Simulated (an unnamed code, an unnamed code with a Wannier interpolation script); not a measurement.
**From a coarse GW mesh to bands everywhere: SnS2 (1T monolayer)**

Wanted: quasiparticle gap and band widths of SnS2 (1T monolayer) over the whole zone.

Main program and level: unnamed code; PBE, Wannier functions and G0W0, plane waves, PAW.

Report form: the programs' logs are mostly left out.

## Step 1: The starting structure

The cell holds 3 atoms: 1 Sn and 2 S. Its edges and angles: a = 3.705 Å, b = 3.705 Å, c = 29.100 Å, α = 90.0°, β = 90.0°, γ = 120.0°. Vacuum lies along c.

As a file:

```cif
data_structure
_symmetry_space_group_name_H-M 'P 1'
_symmetry_Int_Tables_number 1
_cell_length_a 3.7046
_cell_length_b 3.7046
_cell_length_c 29.1000
_cell_angle_alpha 90.000
_cell_angle_beta 90.000
_cell_angle_gamma 120.000
_cell_volume 345.86
loop_
_atom_site_label
_atom_site_type_symbol
_atom_site_fract_x
_atom_site_fract_y
_atom_site_fract_z
_atom_site_occupancy
Sn1 Sn 0.00000 0.00000 0.50000 1
S2 S 0.33333 0.66667 0.55074 1
S3 S 0.66667 0.33333 0.44926 1
```

The structure was relaxed with PBE. The structure was generated from a model, not taken from a measurement. The runs that relaxed it are not among those shown. The default PAW set here is soft_2. Its files were made with PBE. The Coulomb interaction is cut off across the vacuum.

## Step 2: PBE bands

Levels along a band path, at the cheap level, show where the edges lie and whether the meshes to come will hold them.

This step: DFT, PBE, plane waves, PAW.

Contents of input.yaml:

```yaml
crystal:
  lattice:
    - [3.7045656243, 0.0, 0.0]
    - [-1.8522828121, 3.2082479406, 0.0]
    - [0.0, 0.0, 29.1]
  atoms:
    - { symbol: Sn, position: [0.0, 0.0, 0.5] }
    - { symbol: S, position: [0.3333333333, 0.6666666667, 0.550736403] }
    - { symbol: S, position: [0.6666666667, 0.3333333333, 0.449263597] }
  periodic: [true, true, false]
kpoints:
  mp_grid: { grid: [12, 12, 1] }
  band_path:
    path:
      - [0, 0, 0]
      - [0.5, 0, 0]
      - [0.3333333333333, 0.3333333333333, 0]
      - [0, 0, 0]
    npoints: 10
hamiltonian:
  xc: pbe
scf:
  occupations: { method: fermi_dirac, width: 0.02 }
  n_extra_bands: 169
output:
  eigenvalues: true
  forces: true
  stress: true
  fatbands: true
  write_density: true
  write_potential: true
  elf: true
  volumetric_format: npy
```

The run is started by

```sh
> dft run input.yaml --threads 12 --pin off --max-ram 27648MiB --backend cpu --events-out ev --progress --plain --runs-dir out
```

Wall time 12 s (12 threads of Intel Xeon 6975P-C (Granite Rapids), shared host); peak memory 3.3 GiB.

This step gave:

* filled bands: 13
* gap: 1.576 eV
* valence top at: k = (0.150, 0.000, 0.000)
* conduction bottom at: M
* least direct gap: 1.808 eV

The gap is indirect, with the least direct gap 0.23 eV higher.

ELF in the ca plane at fractional y = 0.000, with atoms of Sn within 0.2 Å of it. It is the smooth field of the valence electrons, not physical close to the nuclei.

Values, 6 rows by 16 columns, each cell a mean:
```
0.00 0.00 0.00 0.00 0.00 0.00 0.04 0.19 0.14 0.18 0.15 0.03 0.00 0.00 0.00 0.00
0.00 0.00 0.00 0.00 0.00 0.05 0.30 0.48 0.28 0.32 0.48 0.24 0.03 0.00 0.00 0.00
0.00 0.00 0.00 0.00 0.01 0.16 0.62 0.71 0.30 0.40 0.72 0.54 0.10 0.00 0.00 0.00
0.00 0.00 0.00 0.00 0.01 0.13 0.56 0.67 0.30 0.39 0.69 0.48 0.08 0.00 0.00 0.00
0.00 0.00 0.00 0.00 0.00 0.03 0.18 0.36 0.25 0.27 0.34 0.14 0.01 0.00 0.00 0.00
0.00 0.00 0.00 0.00 0.00 0.00 0.02 0.17 0.10 0.15 0.12 0.01 0.00 0.00 0.00 0.00
```
Columns run along c (16.0 Å, from fractional 0.20 to 0.75 of the cell), rows up along a (3.7 Å). Atoms in or near the plane, at fractional coordinates: Sn at (0.50, 0.00).

Electrostatic potential energy in the ca plane at fractional y = 0.000, with atoms of Sn within 0.2 Å of it. With pseudopotentials it is smooth inside the atoms' cores, unlike the true potential.

Ten even steps from '0' (-21 eV) to '9' (0 eV), each cell a mean:
```
99999999999999999998730897037899999999999999
99999999999999999998750020057899999999999999
99999999999999999998775212578899999999999999
99999999999999999987777666777789999999999999
99999999999999999987677888766789999999999999
99999999999999999987677777776789999999999999
99999999999999999988776545677899999999999999
99999999999999999998862000268899999999999999
99999999999999999998740474047899999999999999
99999999999999999998721999127899999999999999
```
Columns run along c (16.0 Å, from fractional 0.20 to 0.75 of the cell; values clipped at the 3rd and 97th percentile), rows up along a (3.7 Å). Atoms in or near the plane, at fractional coordinates: Sn at (0.50, 0.00).

## Step 3: Wannier functions (S:3p Sn:5p) on 24×24×1

Localised functions give a small Hamiltonian that interpolates between mesh points at no cost.

This step: maximally localised Wannier functions, PBE, plane waves, PAW.

input.yaml, the sections that differ from step 2:

```yaml
kpoints:
  mp_grid: { grid: [12, 12, 1] }
scf:
  occupations: { method: fixed }
  n_extra_bands: 169
output:
  wannier:
    kmesh: [24, 24, 1]
    projections: [{ species: S, l: p, shell: 3 }, { species: Sn, l: p, shell: 5 }]
    minimise: true
    write_hr: true
    seedname: w
    conv_tol: 1.0e-07
    max_iter: 4000
    disentanglement:
      window: [-11.13, 1.63]
      frozen_window: [-11.13, -2.26]
      conv_tol: 1.0e-08
# crystal, hamiltonian: as in step 2
```

The job ended after 42 s (12 threads; peak memory 12 GiB; 7.7 min of CPU time).

This step gave:

```yaml
gauge_invariant_spread: 26.35 Å²
diagonal_spread: 0.06557 Å²
off_diagonal_spread: 1.055 Å²
total_spread: 27.47 Å²
least_projectability: 0.2486
localisation_steps: 50
disentanglement_steps: 226
r_m_s_interpolation_error: 3.39e-5 eV
r_m_s_error_near_the_gap: 3.79e-5 eV
```

Near the gap the model misses directly solved bands by 0.0 meV r.m.s. and by 0 meV at most in the window tested. This tests the starting bands, not the corrections carried with them.

Wannier functions, by row:

| function | x (Å) | y (Å) | z (Å) | spread (Å²) | nearest atom | distance (Å) |
| --- | --- | --- | --- | --- | --- | --- |
| 1 | -0.013 | 2.131 | 16.04 | 2.53 | S2 | 0.02 |
| 2 | 0.017 | 2.125 | 16 | 2.48 | S2 | 0.03 |
| 3 | -0.004 | 2.16 | 16 | 2.48 | S2 | 0.03 |
| 4 | 1.839 | 1.077 | 13.06 | 2.53 | S3 | 0.02 |
| 5 | 1.869 | 1.083 | 13.1 | 2.48 | S3 | 0.03 |
| 6 | 1.849 | 1.048 | 13.1 | 2.48 | S3 | 0.03 |
| 7 | 0 | 0 | 14.55 | 4.027 | Sn1 | 0 |
| 8 | 0 | 0 | 14.55 | 4.231 | Sn1 | 0 |
| 9 | 0 | 0 | 14.55 | 4.231 | Sn1 | 0 |

Frozen up to 4.58 eV; above it the model need not follow the bands. The electronic bands at the labelled points (eV, zero at the valence-band top):

| point | band 10 | band 11 | band 12 | band 13 | band 14 | band 15 | band 16 | band 17 |
| --- | --- | --- | --- | --- | --- | --- | --- | --- |
| Γ | -0.47 | -0.47 | -0.11 | -0.11 | 2.31 | 3.79 | 5.40 | 5.40 |
| halfway | -1.60 | -1.53 | -0.51 | -0.06 | 2.54 | 4.90 | 6.36 | 6.45 |
| M | -2.17 | -1.90 | -0.42 | -0.23 | 1.58 | 4.79 | 6.45 | 6.64 |
| halfway | -2.93 | -2.21 | -0.64 | -0.38 | 2.31 | 5.81 | 6.22 | 6.70 |
| K | -3.42 | -3.00 | -0.56 | -0.56 | 2.66 | 6.20 | 6.20 | 7.47 |
| halfway | -2.56 | -1.20 | -0.74 | -0.27 | 2.82 | 5.55 | 6.01 | 6.43 |
| Γ | -0.47 | -0.47 | -0.11 | -0.11 | 2.31 | 3.79 | 5.40 | 5.40 |

The same for Kohn-Sham, solved directly:

| point | band 10 | band 11 | band 12 | band 13 | band 14 | band 15 | band 16 | band 17 |
| --- | --- | --- | --- | --- | --- | --- | --- | --- |
| Γ | -0.47 | -0.47 | -0.11 | -0.11 | 2.31 | 3.79 | 5.40 | 5.40 |
| M | -2.17 | -1.90 | -0.42 | -0.23 | 1.58 | 4.79 | 6.42 | 6.45 |
| K | -3.42 | -3.00 | -0.56 | -0.56 | 2.66 | 6.20 | 6.20 | 7.47 |
| Γ | -0.47 | -0.47 | -0.11 | -0.11 | 2.31 | 3.79 | 5.40 | 5.40 |

## Step 4: G0W0 at every point of the mesh: 12×12×1 mesh, 561 empty bands, screening to 80 eV

Now the one-shot GW correction: screening in the RPA, then the self-energy of the levels asked for.

This step: G0W0 on PBE, plane waves, PAW.

input.yaml, the sections that differ from step 3:

```yaml
scf:
  occupations: { method: fixed }
gw:
  n_empty_bands: 561
  ecut_chi: 80.0
  qp_bands: [v5, c2]
  screening: { model: contour_deformation }
# crystal, kpoints, hamiltonian: as in step 3
# output: removed
```

Wall time 8.7 min (12 threads); peak memory 8.7 GiB; 1.6 h of CPU time.

Numbers from this step:

| Property | Result |
| --- | --- |
| bands summed | 574 |
| plane waves in the screening matrix | 589 |
| q-points in the mesh | 144 |
| G0W0 gap on the mesh | 2.877 eV |
| k of the valence top | 0, 0.1667, 0 |
| k of the conduction bottom | 0, -0.5, 0 |
| starting gap on the mesh | 1.578 eV |
| Z at the valence top | 0.7298 |
| Z at the conduction bottom | 0.7669 |
| least direct G0W0 gap on the computed points | 3.142 eV |

The gap on the mesh goes from 1.58 eV to 2.88 eV, a correction of +1.30 eV. Between the two edge states, bare exchange in place of the xc potential would open the gap by 5.90 eV, and correlation takes back 4.60 eV.

## Step 5: Interpolating the corrections

A script adds the corrections, carried to the Wannier functions and back, to the PBE levels, along the path and on a 26×26×1 mesh.

* G0W0 gap over the zone: 2.872 eV
* conduction bottom at: M
* starting gap over the zone: 1.576 eV
* least direct G0W0 gap: 3.142 eV
* G0W0 gap on the mesh: 2.877 eV
* valence width, start: 4.147 eV
* valence width, G0W0: 4.348 eV
* gap by a rigid shift: 2.874 eV

Levels solved directly plus the interpolated quasiparticle correction. Limits: finite bands, cutoff and mesh; gap short on this mesh; no spin-orbit coupling. The quasiparticle bands at the labelled points (eV, zero at the valence-band top of each set):

| point | band 10 | band 11 | band 12 | band 13 | band 14 |
| --- | --- | --- | --- | --- | --- |
| Γ | -0.51 | -0.51 | -0.10 | -0.10 | 3.61 |
| halfway | -1.70 | -1.58 | -0.67 | -0.07 | 3.92 |
| M | -2.21 | -1.99 | -0.57 | -0.27 | 2.87 |
| halfway | -2.96 | -2.28 | -0.74 | -0.51 | 3.69 |
| K | -3.58 | -3.10 | -0.68 | -0.68 | 4.09 |
| halfway | -2.61 | -1.30 | -0.81 | -0.39 | 4.25 |
| Γ | -0.51 | -0.51 | -0.10 | -0.10 | 3.61 |

The same for PBE:

| point | band 10 | band 11 | band 12 | band 13 | band 14 |
| --- | --- | --- | --- | --- | --- |
| Γ | -0.47 | -0.47 | -0.11 | -0.11 | 2.31 |
| M | -2.17 | -1.90 | -0.42 | -0.23 | 1.58 |
| K | -3.42 | -3.00 | -0.56 | -0.56 | 2.66 |
| Γ | -0.47 | -0.47 | -0.11 | -0.11 | 2.31 |

Corrections by starting level (eV, on the run's own energy scale, so only their differences matter):

| start | correction |
| --- | --- |
| -3.76 | −0.81 |
| -2.73 | −0.61 |
| -2.19 | −0.66 |
| -1.90 | −0.68 |
| -1.50 | −0.68 |
| -0.84 | −0.68 |
| -0.64 | −0.68 |
| -0.47 | −0.63 |
| -0.38 | −0.71 |
| -0.23 | −0.62 |
| -0.05 | −0.60 |
| 0.00 | −0.59 |
| 1.71 | +0.72 |
| 2.31 | +0.71 |
| 2.67 | +0.84 |
| 4.63 | +0.66 |
| 5.19 | +0.71 |
| 6.20 | +0.78 |

## Step 6: PBE+SOC bands, for comparison

The many-body steps leave out spin-orbit coupling, so its effect is taken from a two-component run, with twice the bands.

This step: DFT, PBE with spin-orbit coupling, plane waves, PAW.

input.yaml, the sections that differ from step 4:

```yaml
kpoints:
  mp_grid: { grid: [12, 12, 1] }
  band_path:
    path:
      - [0, 0, 0]
      - [0.5, 0, 0]
      - [0.3333333333333, 0.3333333333333, 0]
      - [0, 0, 0]
    npoints: 10
scf:
  occupations: { method: fermi_dirac, width: 0.02 }
  n_extra_bands: 10
magnetization:
  noncollinear: true
  spin_orbit: true
output:
  eigenvalues: true
  forces: true
  stress: true
# crystal, hamiltonian: as in step 4
# gw: removed
```

Elapsed: 6.4 s, on 12 threads; peak memory 2.6 GiB; 69 s of CPU time.

Numbers from this step:

* filled bands: 26
* gap: 1.578 eV
* valence top at: k = (0.150, 0.000, 0.000)
* conduction bottom at: M
* least direct gap: 1.809 eV

The gap is that of PBE.

## Step 7: Summary of results

- PBE gap: 1.58 eV
- G0W0 gap over the zone: 2.87 eV, indirect
- least direct G0W0 gap, in the model: 3.14 eV
- with the spin-orbit change: 2.87 eV
- GW settings: 12×12×1 mesh, 561 empty bands, screening to 80 eV
- known limits: not at the basis limit; no spin-orbit coupling

What this shows: The Wannier model follows the PBE bands to under 1 meV r.m.s. near the gap. The G0W0 gap over the zone is 2.87 eV, indirect, from k = (0.140, 0.000, 0.000) to M; on the mesh alone it is 2.88 eV, nearly the same. The valence width in the model goes from 4.15 eV to 4.35 eV. PBE+SOC gives a gap of 1.58 eV on the same path, a spin-orbit change of +0.003 eV that would bring the G0W0 gap to 2.87 eV. Bands and cutoff are finite, so the gap is not at the basis limit. The miss can reach some tenths of an eV and take either sign; the mesh is an error of its own. Above the frozen window of the model the interpolated levels need not meet the computed ones, even at points of the mesh.

[Paths, hosts, dates, memory and timing lines, banners, echoed tables and standing remarks are left out of the program output.]

[Logs are printed without paths, hosts, clocks, repeated set-up lines and the standing remarks that a program may print on its own settings, such as how far it seeks lower states.]

[Runs of the session that timed out or met a known fault of the program may be left out.]

[Hosts, paths, dates, database ids (printed as entryN), source tags and the programs' standing remarks are cut or masked in the printed files.]
